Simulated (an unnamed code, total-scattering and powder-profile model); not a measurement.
**A powder scan of Li5Zn2**

Simulated profile: kinematic lines, pseudo-Voigt shape with a Gaussian part from the instrument and a Lorentzian part 0.9λ/(D cos θ) + 4ε tan θ from the sample; no absorption or asymmetry.

Set-up: Cu Kα1+Kα2 X-rays, λ = 1.5406 Å (Kα1); 5° to 65° in steps of 0.013°; instrument width H² = U tan²θ + V tan θ + W with U = 0.00931, V = -0.0018, W = 0.0104 deg²; strongest peak 30000 counts, Poisson noise, background 0.5 % of it at low angle. The phase is pure Li5Zn2. The structure is made up (other elements in a known structure type) and was relaxed with DFT (r2SCAN) in that symmetry; it need not be stable. Peaks picked from the smoothed scan:

| 2θ (°) | height | FWHM (°) |
| --- | --- | --- |
| 13.921 | 13.5 | 0.248 |
| 23.265 | 100.0 | 0.266 |
| 24.644 | 46.5 | 0.251 |
| 28.056 | 15.1 | 0.267 |
| 32.812 | 11.0 | 0.286 |
| 40.021 | 42.4 | 0.636 |
| 40.332 | 41.3 | 0.134 |
| 42.605 | 7.9 | 0.320 |
| 44.496 | 16.6 | 0.306 |
| 46.789 | 11.7 | 0.319 |
| 47.546 | 6.3 | 0.260 |
| 49.556 | 13.7 | 0.327 |
| 52.660 | 2.2 | 0.298 |
| 53.410 | 2.3 | 0.338 |
| 58.107 | 9.3 | 0.366 |
| 59.869 | 6.7 | 0.366 |
| 61.352 | 4.7 | 0.362 |
| 63.193 | 7.0 | 0.393 |
| 63.814 | 3.9 | 0.248 |

Picked widths are read at half the prominence, so those of peaks with close neighbours or at the end of the range are artefacts. Each line has a Kα2 partner, which isn't picked apart here.

Q: What cell do the peaks give, and how far can it be trusted?

On hexagonal axes (1/d² = 4(h² + hk + k²)/(3a²) + l²/c²) the peaks free of neighbours at other d are 13.921° = 003, 23.265° = 101, 24.644° = 012, 28.056° = 006, 32.812° = 015, 44.496° = 018, 46.789° = 021, 47.546° = 202, 49.556° = 116, 52.660° = 205, 53.410° = 1 0 10, 58.107° = 027, 59.869° = 119, 61.352° = 208. Least squares on the picked positions gives a = 4.5042 Å, c = 19.0783 Å, r.m.s. 0.0070° in 2θ. The other picked peaks are weak, overlap or lie at the end of the range, and are left out of the fit. Where Kα1 and Kα2 aren't resolved the maximum lies above the Kα1 position, which biases the cell low.

The simulation used a = 4.5063 Å, c = 19.0856 Å in R-3m, with crystallites of 40 nm; 22 lines above 0.2 % of the strongest lie in the range and 19 maxima were picked. The fitted edges miss the true ones by up to 0.0073 Å.

All indices obey -h+k+l=3n, so the lattice is rhombohedrally centred (R). The space group sets no further condition on zones or rows. Absences alone leave R3, R-3, R32, R3m and R-3m; intensities must choose among them.

The run (unnamed code, cell relaxation, r2SCAN, Li5Zn2, 7 atoms, k-mesh 7×7×7, cutoff 500 eV) took 8.6 s on 4 threads of AMD EPYC 9B45 (Zen 5), shared host.

[A formula made up here can match a known compound.]
